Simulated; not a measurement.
## Surface bands of W(100), 15 layers

Aim: the slab bands of W(100), 15 layers, with their weight on the outer layers.

Program: an electronic-structure code. Level of theory: plane-wave DFT, PBE, built-in PAW, in the first sound run; inputs show where later runs differ. Results are calculated unless marked as measured.

## Step 1: The starting structure

The cell holds 15 atoms: 15 W. Cell: a = 3.160 Å, b = 3.160 Å, c = 40.120 Å, α = 90.0°, β = 90.0°, γ = 90.0°. Vacuum lies along c.

## Step 2: Relaxing the slab

The structure is relaxed first, because levels and dipoles at a surface follow the positions of the outer atoms.

Contents of input.yaml:

```yaml
crystal:
  lattice:
    - [3.16, 0.0, 0.0]
    - [0.0, 3.16, 0.0]
    - [0.0, 0.0, 40.12]
  atoms:
    - { symbol: W, position: [0.0, 0.0, 0.2243270189] }
    - { symbol: W, position: [0.5, 0.5, 0.2637088734] }
    - { symbol: W, position: [0.0, 0.0, 0.3030907278] }
    - { symbol: W, position: [0.5, 0.5, 0.3424725823] }
    - { symbol: W, position: [0.0, 0.0, 0.3818544367] }
    - { symbol: W, position: [0.5, 0.5, 0.4212362911] }
    - { symbol: W, position: [0.0, 0.0, 0.4606181456] }
    - { symbol: W, position: [0.5, 0.5, 0.5] }
    - { symbol: W, position: [0.0, 0.0, 0.5393818544] }
    - { symbol: W, position: [0.5, 0.5, 0.5787637089] }
    - { symbol: W, position: [0.0, 0.0, 0.6181455633] }
    - { symbol: W, position: [0.5, 0.5, 0.6575274177] }
    - { symbol: W, position: [0.0, 0.0, 0.6969092722] }
    - { symbol: W, position: [0.5, 0.5, 0.7362911266] }
    - { symbol: W, position: [0.0, 0.0, 0.7756729811] }
kpoints:
  mp_grid: { grid: [12, 12, 1] }
hamiltonian:
  xc: pbe
scf:
  occupations: { method: fermi_dirac, width: 0.1 }
  convergence: { dr2_threshold: 1.0e-08 }
efield:
  axis: 3
  dipole_correction: true
  ramp_position: 0.97
  ramp_width: 0.06
relax:
  f_tol: 0.01
  max_steps: 60
  constraints: [{ sites: [3, 4, 5, 6, 7, 8, 9, 10, 11] }]
output:
  write_potential: true
  write_density: true
  volumetric_format: npy
```

The run is started by

```sh
$ dft run input.yaml --threads 4 --pin off --max-ram 12288MiB --backend cpu --events-out ev --progress --plain --runs-dir out
```

Numbers of over 12 decimals in the logs are rounded to 6 here.

Output:

```text
Engine: dft, aarch64-unknown-linux-gnu
Pseudopotentials: kind: paw
Pseudopotential: W, paw, valence charge 14, recommended cutoff 420 eV (normal), W.paw
Functional definition: PBE
  parameter kappa = 0.804
  parameter beta = 0.066725
  exchange = pbe_x(kappa = kappa, mu = beta*pi^2/3)
  correlation = pbe_c(beta = beta)
Crystal: 15 atoms, lattice volume = 400.622 Å³
Basis set: ecut = 420 eV, 7863 PW (Γ), exchange–correlation on 48×48×540 points (8 copies of the dense FFT grid, shifted against one another)
Bands: 126, of which v1, the nominal top of the filled ones, is band 105 counted from 1 (104 counted from 0)
Symmetry: 8 space group operations
k-points: 28 of 144
Non-local potential: W, projectors of the file, l = 0: 3, l = 1: 2, l = 2: 2, l = 3: 1
PAW form: soft (Blöchl's): semilocal exchange-correlation on the pseudo side does not see the compensation charge
PAW one-centre angular grid: W, 590 points (default); XC on 64 Gauss nodes
Initial density: superposition of atomic densities (neutral atoms: chi_scale 0, normalization atom), corrected by the library's trained network
Initial wavefunctions: pseudopotential atomic-orbital guess
Functional: x = pbe(κ = 0.804, μ = 0.219515), c = pbe(β = 0.066725)
SCF iter   1: F=—  HF=-155767.300408 eV  |F-HF|=—  |Δ(HF+E_count)|=         —  Δρ=7.89e-3  dr2=1.31e1  ethr=1.77e-3  p=0.000 e·Å  D=3.05e-13 V/Å  ΔV_dip=-0.00 eV  dr2_dipole=2.41e-6  V_vac-E_F(+/−)=4.17/4.17 eV  ⟨swp⟩=7.3  Hψ=15515  notcnv=0
efield: sawtooth ramp at fractional position 0.9700 (set: `efield.ramp_position`, or a place that a band, a saddle search or an elastic batch's reference lends), width 0.0600; the density the first Hamiltonian is built on has a dipole p = 0.000 e·Å; the dipole correction subtracts the counter field D = 3.05e-13 V/Å, which shifts the + side's vacuum level by -0.00 eV against the − side's; the planar-averaged density in the ramp window peaks in size at 1.8e-5 e/Å³
preconditioner: auto → LDOS  [metal: Δε(μ)=0.029 eV  Ē_g=4.853 eV  σ=0.100 eV  W_gap=0.07  n_scr=106 (ndim 8)  ℏωp=17.6 eV  f_vac=0.365  D(μ)=9.21/eV (n_scr^D=46)  β→1.0]
SCF iter   2: F=—  HF=-155767.182867 eV  |F-HF|=—  |Δ(HF+E_count)|=   1.18e-1  Δρ=2.87e-3  dr2=2.84e-1  ethr=1.77e-3  p=-0.000 e·Å  D=-8.21e-6 V/Å  ΔV_dip=0.00 eV  dr2_dipole=7.05e-6  V_vac-E_F(+/−)=4.21/4.21 eV  ⟨swp⟩=1.9  Hψ=4210  notcnv=0  defer=11
SCF iter   3: F=—  HF=-155767.175272 eV  |F-HF|=—  |Δ(HF+E_count)|=   7.59e-3  Δρ=1.84e-3  dr2=3.60e-2  ethr=1.35e-4  p=-0.000 e·Å  D=-6.62e-6 V/Å  ΔV_dip=0.00 eV  dr2_dipole=4.04e-7  V_vac-E_F(+/−)=4.22/4.22 eV  ⟨swp⟩=2.0  Hψ=4874  notcnv=0  defer=17
SCF iter   4: F=—  HF=-155767.171354 eV  |F-HF|=—  |Δ(HF+E_count)|=   3.92e-3  Δρ=3.80e-4  dr2=1.47e-3  ethr=1.72e-5  p=-0.000 e·Å  D=-3.51e-6 V/Å  ΔV_dip=0.00 eV  dr2_dipole=1.64e-7  V_vac-E_F(+/−)=4.21/4.21 eV  ⟨swp⟩=2.7  Hψ=4986  notcnv=0  defer=16
SCF iter   5: F=—  HF=-155767.171414 eV  |F-HF|=—  |Δ(HF+E_count)|=   6.01e-5  Δρ=1.31e-4  dr2=8.89e-5  ethr=7.01e-7  p=-0.000 e·Å  D=-6.70e-7 V/Å  ΔV_dip=0.00 eV  dr2_dipole=1.39e-8  V_vac-E_F(+/−)=4.21/4.21 eV  ⟨swp⟩=2.9  Hψ=5304  notcnv=0  defer=16
SCF iter   6: F=—  HF=-155767.171436 eV  |F-HF|=—  |Δ(HF+E_count)|=   2.17e-5  Δρ=4.39e-5  dr2=2.09e-5  ethr=4.23e-8  p=0.000 e·Å  D=3.48e-7 V/Å  ΔV_dip=-0.00 eV  dr2_dipole=4.81e-10  V_vac-E_F(+/−)=4.21/4.21 eV  ⟨swp⟩=2.5  Hψ=5025  notcnv=0  defer=16
SCF iter   7: F=—  HF=-155767.171436 eV  |F-HF|=—  |Δ(HF+E_count)|=   8.43e-7  Δρ=1.38e-5  dr2=1.23e-6  ethr=9.98e-9  p=0.000 e·Å  D=2.87e-7 V/Å  ΔV_dip=-0.00 eV  dr2_dipole=3.62e-10  V_vac-E_F(+/−)=4.21/4.21 eV  ⟨swp⟩=2.1  Hψ=4786  notcnv=0  defer=16
SCF iter   8: F=—  HF=-155767.171692 eV  |F-HF|=—  |Δ(HF+E_count)|=   2.55e-4  Δρ=5.36e-6  dr2=3.17e-7  ethr=5.86e-10  p=0.000 e·Å  D=1.66e-7 V/Å  ΔV_dip=-0.00 eV  dr2_dipole=1.66e-10  V_vac-E_F(+/−)=4.21/4.21 eV  ⟨swp⟩=3.1  Hψ=5976  notcnv=0  defer=15
SCF iter   9: F=—  HF=-155767.171692 eV  |F-HF|=—  |Δ(HF+E_count)|=   1.06e-7  Δρ=1.57e-6  dr2=2.95e-8  ethr=1.51e-10  p=0.000 e·Å  D=6.26e-8 V/Å  ΔV_dip=-0.00 eV  dr2_dipole=1.15e-11  V_vac-E_F(+/−)=4.21/4.21 eV  ⟨swp⟩=2.4  Hψ=5120  notcnv=0  defer=15
SCF iter  10: F=-155767.171692 eV  HF=-155767.171692 eV  |F-HF|=5.82e-10  |Δ(HF+E_count)|=   2.95e-8  Δρ=6.00e-7  dr2=4.62e-9  ethr=4.76e-12  p=0.000 e·Å  D=4.59e-9 V/Å  ΔV_dip=-0.00 eV  dr2_dipole=4.02e-12  V_vac-E_F(+/−)=4.21/4.21 eV  ⟨swp⟩=11.6  Hψ=25820  notcnv=0
SCF 1 converged in 10 iterations: F = -155767.171692 eV  dr2 = 4.62e-9
  greatest PAW one-centre occupation: 1.000 electrons in one spin orbital (limit 2), on the W atom at site 0 (counted from 0), in its partial waves of l = 0
relax step   1: F+E_penalty+E_count = -155767.17169176 eV  Δ(F+E_penalty+E_count) = +0.000e0 eV  max|allowed force component| = 1.634e0 eV/Å  Δτ_max = 0.0000 Å  (10 SCF iters, accepted)
Initial density: handed on by an earlier stage of this run
Initial wavefunctions: those handed on with the density
SCF iter   1: F=—  HF=-155766.949142 eV  |F-HF|=—  |Δ(HF+E_count)|=         —  Δρ=1.64e-2  dr2=1.21e1  ethr=3.10e-3  p=0.000 e·Å  D=4.59e-9 V/Å  ΔV_dip=-0.00 eV  dr2_dipole=1.41e-8  V_vac-E_F(+/−)=4.33/4.33 eV  ⟨swp⟩=6.4  Hψ=10046  notcnv=0  defer=1
efield: sawtooth ramp at fractional position 0.9700 (set: `efield.ramp_position`, or a place that a band, a saddle search or an elastic batch's reference lends), width 0.0600; the density the first Hamiltonian is built on has a dipole p = 0.000 e·Å; the dipole correction subtracts the counter field D = 4.59e-9 V/Å, which shifts the + side's vacuum level by -0.00 eV against the − side's; the planar-averaged density in the ramp window peaks in size at 3.4e-6 e/Å³
preconditioner: auto → LDOS  [metal: Δε(μ)=0.020 eV  Ē_g=4.988 eV  σ=0.100 eV  W_gap=0.05  n_scr=106 (ndim 8)  ℏωp=17.6 eV  f_vac=0.375  D(μ)=9.50/eV (n_scr^D=54)  β→1.0]
SCF iter   2: F=—  HF=-155766.674392 eV  |F-HF|=—  |Δ(HF+E_count)|=   2.75e-1  Δρ=5.04e-3  dr2=4.74e-1  ethr=3.10e-3  p=-0.000 e·Å  D=-1.89e-6 V/Å  ΔV_dip=0.00 eV  dr2_dipole=3.42e-8  V_vac-E_F(+/−)=4.02/4.02 eV  ⟨swp⟩=2.6  Hψ=4791  notcnv=0  defer=8
SCF iter   3: F=—  HF=-155766.645816 eV  |F-HF|=—  |Δ(HF+E_count)|=   2.86e-2  Δρ=2.41e-3  dr2=1.11e-1  ethr=2.26e-4  p=-0.000 e·Å  D=-1.36e-7 V/Å  ΔV_dip=0.00 eV  dr2_dipole=1.16e-10  V_vac-E_F(+/−)=4.20/4.20 eV  ⟨swp⟩=3.2  Hψ=6685  notcnv=0  defer=14
[...]
relax step   3: F+E_penalty+E_count = -155767.40355291 eV  Δ(F+E_penalty+E_count) = -2.319e-1 eV  max|allowed force component| = 2.264e-1 eV/Å  Δτ_max = 0.0970 Å  (10 SCF iters, accepted)
[...]
relax step   4: F+E_penalty+E_count = -155767.40771286 eV  Δ(F+E_penalty+E_count) = -4.160e-3 eV  max|allowed force component| = 2.229e-2 eV/Å  Δτ_max = 0.0198 Å  (9 SCF iters, accepted)
SCF iter   1: F=—  HF=-155767.407885 eV  |F-HF|=—  |Δ(HF+E_count)|=         —  Δρ=4.50e-4  dr2=8.06e-3  ethr=8.33e-6  p=0.000 e·Å  D=1.44e-10 V/Å  ΔV_dip=-0.00 eV  dr2_dipole=1.36e-11  V_vac-E_F(+/−)=4.12/4.12 eV  ⟨swp⟩=2.1  Hψ=5606  notcnv=0  defer=6
efield: sawtooth ramp at fractional position 0.9700 (set: `efield.ramp_position`, or a place that a band, a saddle search or an elastic batch's reference lends), width 0.0600; the density the first Hamiltonian is built on has a dipole p = 0.000 e·Å; the dipole correction subtracts the counter field D = 1.44e-10 V/Å, which shifts the + side's vacuum level by -0.00 eV against the − side's; the planar-averaged density in the ramp window peaks in size at 2.0e-6 e/Å³
preconditioner: auto → LDOS  [metal: Δε(μ)=0.013 eV  Ē_g=4.914 eV  σ=0.100 eV  W_gap=0.03  n_scr=106 (ndim 8)  ℏωp=17.6 eV  f_vac=0.369  D(μ)=10.10/eV (n_scr^D=62)  β→1.0]
SCF iter   2: F=—  HF=-155767.407717 eV  |F-HF|=—  |Δ(HF+E_count)|=   1.68e-4  Δρ=1.80e-4  dr2=5.60e-4  ethr=3.84e-6  p=0.000 e·Å  D=1.96e-8 V/Å  ΔV_dip=-0.00 eV  dr2_dipole=6.89e-13  V_vac-E_F(+/−)=4.11/4.11 eV  ⟨swp⟩=1.4  Hψ=4126  notcnv=0  defer=5
SCF iter   3: F=—  HF=-155767.407693 eV  |F-HF|=—  |Δ(HF+E_count)|=   2.37e-5  Δρ=1.17e-4  dr2=2.38e-4  ethr=2.67e-7  p=0.000 e·Å  D=2.63e-9 V/Å  ΔV_dip=-0.00 eV  dr2_dipole=8.86e-14  V_vac-E_F(+/−)=4.12/4.12 eV  ⟨swp⟩=2.8  Hψ=5173  notcnv=0  defer=5
SCF iter   4: F=—  HF=-155767.407679 eV  |F-HF|=—  |Δ(HF+E_count)|=   1.39e-5  Δρ=2.70e-5  dr2=1.47e-5  ethr=1.13e-7  p=-0.000 e·Å  D=-5.13e-9 V/Å  ΔV_dip=0.00 eV  dr2_dipole=1.01e-13  V_vac-E_F(+/−)=4.12/4.12 eV  ⟨swp⟩=2.0  Hψ=4771  notcnv=0  defer=5
SCF iter   5: F=—  HF=-155767.407884 eV  |F-HF|=—  |Δ(HF+E_count)|=   2.05e-4  Δρ=1.38e-5  dr2=2.85e-6  ethr=6.99e-9  p=-0.000 e·Å  D=-3.45e-9 V/Å  ΔV_dip=0.00 eV  dr2_dipole=1.16e-12  V_vac-E_F(+/−)=4.12/4.12 eV  ⟨swp⟩=2.1  Hψ=4978  notcnv=0  defer=5
SCF iter   6: F=—  HF=-155767.407884 eV  |F-HF|=—  |Δ(HF+E_count)|=   8.55e-8  Δρ=2.87e-6  dr2=1.37e-7  ethr=1.36e-9  p=-0.000 e·Å  D=-9.47e-10 V/Å  ΔV_dip=0.00 eV  dr2_dipole=3.87e-12  V_vac-E_F(+/−)=4.12/4.12 eV  ⟨swp⟩=2.0  Hψ=4748  notcnv=0  defer=5
SCF iter   7: F=—  HF=-155767.407884 eV  |F-HF|=—  |Δ(HF+E_count)|=   7.65e-9  Δρ=1.12e-6  dr2=1.42e-8  ethr=6.55e-11  p=-0.000 e·Å  D=-3.13e-9 V/Å  ΔV_dip=0.00 eV  dr2_dipole=6.74e-12  V_vac-E_F(+/−)=4.12/4.12 eV  ⟨swp⟩=2.9  Hψ=6013  notcnv=0  defer=5
SCF iter   8: F=-155767.407884 eV  HF=-155767.407884 eV  |F-HF|=1.95e-9  |Δ(HF+E_count)|=   4.74e-9  Δρ=3.57e-7  dr2=1.76e-9  ethr=4.76e-12  p=-0.000 e·Å  D=-1.61e-9 V/Å  ΔV_dip=0.00 eV  dr2_dipole=6.51e-13  V_vac-E_F(+/−)=4.12/4.12 eV  ⟨swp⟩=11.1  Hψ=24398  notcnv=0
SCF 5 converged in 8 iterations: F = -155767.407884 eV  dr2 = 1.76e-9
relax step   5: F+E_penalty+E_count = -155767.40788430 eV  Δ(F+E_penalty+E_count) = -1.714e-4 eV  max|allowed force component| = 1.276e-3 eV/Å  Δτ_max = 0.0051 Å  (8 SCF iters, accepted)
NSCF: frozen V_eff on 28 k-points
the band table was solved once a step of the walk had ended and its energy, with any forces and stress, was formed, with the checks that follow a solve (15909 applications of the Hamiltonian). They found nothing against the state; the energy, forces and stress were not computed again (output.eigenvalues in the input reference)
WARN: The output density's exchange-correlation potential varies sharply where the density is thin. Do not read a vacuum level from v_tot or v_xc, or from such a field of the output density. On a cell that repeats whose density bears no net charge and no dipole along the vacuum's axis use v_es (v_loc + v_h of the components); under efield.dipole_correction with no amplitude use v_es + v_field, which holds any externa [...]
SCF converged after 8 iterations
Free energy (F): -155767.407884 eV
Harris-Foulkes:  -155767.407884 eV  (|F-HF|=1.95e-9)
Internal energy: -155767.076682 eV  (E = F + TS)
E sigma→0 (E₀):  -155767.242283 eV
Entropy (-TS):   -0.331202 eV (-22.080 meV/atom)
Fermi energy:    11.760172 eV
Dipole field:    D = -0.000001 V/Å  (p = -0.000002 e·Å, saw-weighted, corrected)
Work function:   Φ+ = 4.1190 eV   Φ− = 4.1189 eV
Levels:          The Fermi level and band energies are counted from a zero that moves with the ramp; work functions are not
--- Per-component energies (eV) ---
  E_band       = -3471.839036
  E_kinetic    = 6748.338706
  E_local      = -457823.477499  (includes V_loc(G=0)·N_el)
  E_nonlocal   = 12.427488
  E_hartree    = 226521.691057
  E_xc         = -4000.623406
  E_vxc        = -3577.302427  (∫ρ·V_xc dr)
  E_paw        = -128438.136567  (= ΣΔE_a)
  E_vpaw       = -1875.230073  (= ΣTr[D̂ρ^β])
  E_aug_tail   = -0.000860  (compensation charges beyond the density's cutoff)
  E_efield     = 0.000000  (sawtooth field / dipole correction)
  E_vefield    = 0.000000  (∫n·V_field dr)
  E_ewald      = 201212.704398
  E_smearing   = -0.331202  (= −TS)
  E_closure    = 0.000000  (closes the sum)
  Σ components = -155767.407884   (vs F -155767.407884, Δ=0.00e0)
--- Forces (eV/Å), atoms counted from 1 ---
  atom   1  W     -0.00000000     0.00000000     0.00044437
  atom   2  W      0.00000000     0.00000000     0.00127600
  atom   3  W      0.00000000     0.00000000     0.00058907
  atom   4  W      0.00000000     0.00000000    -0.37740350
  atom   5  W     -0.00000000     0.00000000    -0.01004868
  atom   6  W     -0.00000000     0.00000000    -0.04678376
  atom   7  W      0.00000000     0.00000000    -0.03706479
  atom   8  W     -0.00000000     0.00000000     0.00000033
  atom   9  W     -0.00000000     0.00000000     0.03706476
  atom  10  W      0.00000000     0.00000000     0.04678395
  atom  11  W      0.00000000     0.00000000     0.01004835
  atom  12  W     -0.00000000     0.00000000     0.37740325
  atom  13  W     -0.00000000     0.00000000    -0.00058899
  atom  14  W      0.00000000     0.00000000    -0.00127616
  atom  15  W     -0.00000000     0.00000000    -0.00044433
  max |Σ_I F_I| component: 1.35e-7 eV/Å
--- Band table (eV; the first three rows and the last of 28) ---
  k-point 0: bands = [... 101 lower, 11.2339, 11.2339, 11.5017, 11.5020, 11.5473, 11.5473, 11.5781, 11.6584, ... 17 higher]
  k-point 1: bands = [... 101 lower, 11.3618, 11.3792, 11.4274, 11.4881, 11.5537, 11.7776, 11.8053, 11.8934, ... 17 higher]
  k-point 2: bands = [... 101 lower, 11.2526, 11.3323, 11.8177, 11.8620, 12.0309, 12.0516, 12.1115, 12.1921, ... 17 higher]
  k-point 27: bands = [... 101 lower, 12.2493, 12.2493, 13.7009, 13.7015, 13.8711, 13.8711, 13.8775, 13.8775, ... 17 higher]
--- Relaxed structure (5 steps of the walk, 4 accepted, 0 SCFs on fresh bases) ---
  F+E_penalty+E_count = -155767.40788430 eV   max|allowed force component| = 1.276e-3 eV/Å
  atoms:
    - { symbol: W, position: [0, 0.0, 0.226377] }
    - { symbol: W, position: [0.500000, 0.500000, 0.262001] }
    - { symbol: W, position: [0, 0.0, 0.302794] }
    - { symbol: W, position: [0.500000, 0.500000, 0.3424725823] }
    - { symbol: W, position: [0.0, 0.0, 0.381854] }
    - { symbol: W, position: [0.500000, 0.500000, 0.421236] }
    - { symbol: W, position: [0.0, 0.0, 0.4606181456] }
    - { symbol: W, position: [0.500000, 0.500000, 0.5] }
    - { symbol: W, position: [0.0, 0.0, 0.5393818544] }
    - { symbol: W, position: [0.500000, 0.500000, 0.578764] }
    - { symbol: W, position: [0.0, 0.0, 0.6181455633] }
    - { symbol: W, position: [0.500000, 0.500000, 0.6575274177] }
    - { symbol: W, position: [0, 0.0, 0.697206] }
    - { symbol: W, position: [0.500000, 0.500000, 0.737999] }
    - { symbol: W, position: [0, 0.0, 0.773623] }
```

Elapsed: 3.8 min, on 4 threads of Arm Neoverse V2, shared host; peak memory 1.8 GiB.

The steps of the relaxation:

```csv
step,energy less that of the first step (eV),largest force component (eV/Å)
1,0.0000,1.6341
2,0.5382,3.1003
3,-0.2319,0.2264
4,-0.2360,0.0223
5,-0.2362,0.0013
```

Relaxation step 2 was tried and not accepted.

Forces are held to the 8 operations that the run works with; a distortion that breaks them can't arise in this run.

The atoms that moved most (Å):

```
atom     dx     dy      dz  length
 W15  0.000  0.000  -0.082   0.082
  W1  0.000  0.000   0.082   0.082
  W2  0.000  0.000  -0.069   0.069
 W14  0.000  0.000   0.069   0.069
  W3  0.000  0.000  -0.012   0.012
 W13  0.000  0.000   0.012   0.012
```

Final coordinates:

```cif
data_structure
_symmetry_space_group_name_H-M 'P 1'
_symmetry_Int_Tables_number 1
_cell_length_a 3.1600
_cell_length_b 3.1600
_cell_length_c 40.1200
_cell_angle_alpha 90.000
_cell_angle_beta 90.000
_cell_angle_gamma 90.000
_cell_volume 400.62
loop_
_atom_site_label
_atom_site_type_symbol
_atom_site_fract_x
_atom_site_fract_y
_atom_site_fract_z
_atom_site_occupancy
W1 W 0.00000 0.00000 0.22638 1
W2 W 0.50000 0.50000 0.26200 1
W3 W 0.00000 0.00000 0.30279 1
W4 W 0.50000 0.50000 0.34247 1
W5 W 0.00000 0.00000 0.38185 1
W6 W 0.50000 0.50000 0.42124 1
W7 W 0.00000 0.00000 0.46062 1
W8 W 0.50000 0.50000 0.50000 1
W9 W 0.00000 0.00000 0.53938 1
W10 W 0.50000 0.50000 0.57876 1
W11 W 0.00000 0.00000 0.61815 1
W12 W 0.50000 0.50000 0.65753 1
W13 W 0.00000 0.00000 0.69721 1
W14 W 0.50000 0.50000 0.73800 1
W15 W 0.00000 0.00000 0.77362 1
```

This step gave:

| Quantity | Value |
| --- | --- |
| energy at zero smearing | -155767.2423 eV |
| work function, upper face | 4.119 eV |

The relaxation took 5 steps and lowered the energy by 0.24 eV; the largest force on the free atoms ends at 0.0013 eV/Å.

The work function of the upper face is 4.12 eV.

(Continued in part 2 of 3.)

[Logs are printed without paths, hosts, clocks, repeated set-up lines and the standing remarks that a program may print on its own settings, such as how far it seeks lower states.]

[Hosts, paths, dates, database ids (printed as entryN), source tags and the programs' standing remarks are cut or masked in the printed files.]

[Maps of the electrostatic potential energy from the program leave out the sawtooth potential of an applied field or a dipole correction, so their vacuum need not be flat; planar profiles and work functions include it.]
